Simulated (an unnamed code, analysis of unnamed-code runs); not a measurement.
Computed results, one entry a study.

## AlN (F-43m):V_Al (0), patterns of moments

The cell holds 53 atoms: 26 Al and 27 N. Its edges and angles: a = 9.339 Å, b = 9.339 Å, c = 9.339 Å, α = 60.0°, β = 60.0°, γ = 60.0°. It derives from AlN (space group F-43m). Nearest the centre at fractional (0.333, 0.667, 0.667): N30 at 2.15 Å, N18 at 2.15 Å, N35 at 2.15 Å, N34 at 2.16 Å, Al25 at 3.12 Å, Al13 at 3.12 Å, Al29 at 3.12 Å, Al31 at 3.12 Å.

- method: plane-wave PAW DFT, PBE; single point of a defect supercell from a chosen pattern of moments, total moment held; PAW set soft_1 (and 1 further level or step)
- program: the unnamed code and analysis of the unnamed code runs 0.2.0
- settings of one run: cutoff 420 eV, 1×1×1 k-mesh, smearing width 0.01 eV, host energy dense -462.108 eV/atom, host miss at planned k 0.0991668 eV/atom, planned k 1x1x1 Gamma-centred, pattern (1, 1, 1, 0), neighbours (29, 17, 34, 33), PAW set soft 1, cell from the host's, relaxed in a run of its own
- cost: 6 runs, 41 s in all on 4 threads of Arm Neoverse V2, shared host (the runs of this entry)
- notes: The run is spin-polarised, with a total moment of 3.00 μB a cell (absolute 3.26). One k-point samples the zone, so gaps and level spacings can miss the band edges. What this leaves open: sampling at the zone centre alone can move energies of charged and open-shell states by tenths of an eV or more in cells of this size; PBE makes the gap too small and tends to spread out bound carriers; force components of up to 0.18 eV/Å remain in a run at the final settings.
- lowest total moment (PBE): 3 μB
- next total moment (PBE): 1 μB, 0.226 eV higher

Under PBE the 6 starts end in 2 distinct energies; a total of 3 μB lies lowest, 0.226 eV under 1 μB. In the lowest state the spheres of these neighbours hold 1.80 of the 3 μB.

[Hosts, paths, dates, database ids (printed as entryN), source tags and the programs' standing remarks are cut or masked in the printed files.]
